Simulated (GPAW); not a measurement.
# Full monolayers on W(110): dipole and work function

One adsorbate to each surface atom of W(110). How do the overlayers move the work function, and does the slab's dipole account for it?

How it was computed: GPAW 26.7.0, plane waves with PAW setups, PBE; 4 layers of W at the tabulated lattice constant, the lower ones held, adsorbate and upper ones relaxed in a 1×1 cell of 7.061 Å², a dipole layer in the vacuum. The dipole counts positive along the outward normal of the covered face; e/ε0 = 180.95 V Å.

The runs, one held back:

```tsv
adsorbate	height (Å)	dipole (e Å)	bare face (eV)	covered face (eV)
CO	1.90	−0.0779	4.88	6.88
N	1.06	−0.0639	4.86	6.50
Si	2.11	−0.0120	4.91	5.22
Cl	1.99	0.0135	4.88	4.54
Mg	2.42	0.0341	4.88	4.01
Li	2.24	0.0638	4.89	3.25
OH	1.52	0.1128	4.90	2.02
S	1.85	0.0234	4.88	?
```

Q: What is the work function of the face covered with S?

Worked answer. A layer of dipoles p on area A makes a potential step of −e p/(ε0 A), so the covered face lies below the bare one by 180.95 × 0.0234 / 7.061 = 0.60 eV, which gives 4.88 − 0.60 = 4.28 eV; the run gives 4.29 eV. Over the whole set the covered face runs from 6.88 eV (CO) to 2.02 eV (OH), while the bare lower face stays between 4.86 and 4.91 eV. Among the 6 single atoms electronegativity alone doesn't order the step (r = 0.68); CO and OH stand apart, since a molecule brings its own dipole. The agreement is built in: with a dipole layer the step equals the dipole term up to numerical noise, so it checks the arithmetic, not the physics. Si and Cl move the work function against the sign that electronegativity suggests: at a full monolayer the height of the layer and the charge pushed back into the metal count as much as the charge that the atom draws.

**Limits.** One starting site was tried for each adsorbate, and a full monolayer is often more than a real surface holds. 4 layers are thin, so the bare face feels the overlayer. No run was spin-polarised, so magnetic states weren't tested.

Measured cost of this study's runs, whether or not they are used above (GPAW, PBE, k-mesh 12×12), on shared hosts:

| run | formula | atoms | cutoff | hardware | runs | wall time |
| --- | --- | --- | --- | --- | --- | --- |
| relaxation | W4S | 5 | 400 eV | 1 thread of Intel Xeon Platinum 8488C (Sapphire Rapids) | 1 | 19 min |
| whole script | W4S | 5 | 400 eV | 1 thread of Intel Xeon Platinum 8488C (Sapphire Rapids) | 1 | 4.5 min |
| relaxation | W4Cl | 5 | 400 eV | 1 thread of Arm Neoverse V2 | 1 | 42 min |
| whole script | W4Cl | 5 | 400 eV | 1 thread of Arm Neoverse V2 | 1 | 3.7 min |
| relaxation | various | 5 to 6 | 400 eV to 500 eV | 1 thread of Arm Neoverse V1 | 6 | 51 min to 2.3 h each |
| whole script | various | 5 to 6 | 400 eV to 500 eV | 1 thread of Arm Neoverse V1 | 6 | 4.2 to 9.8 min each |

[Logs are printed without paths, hosts, clocks, repeated set-up lines and the standing remarks that a program may print on its own settings, such as how far it seeks lower states.]
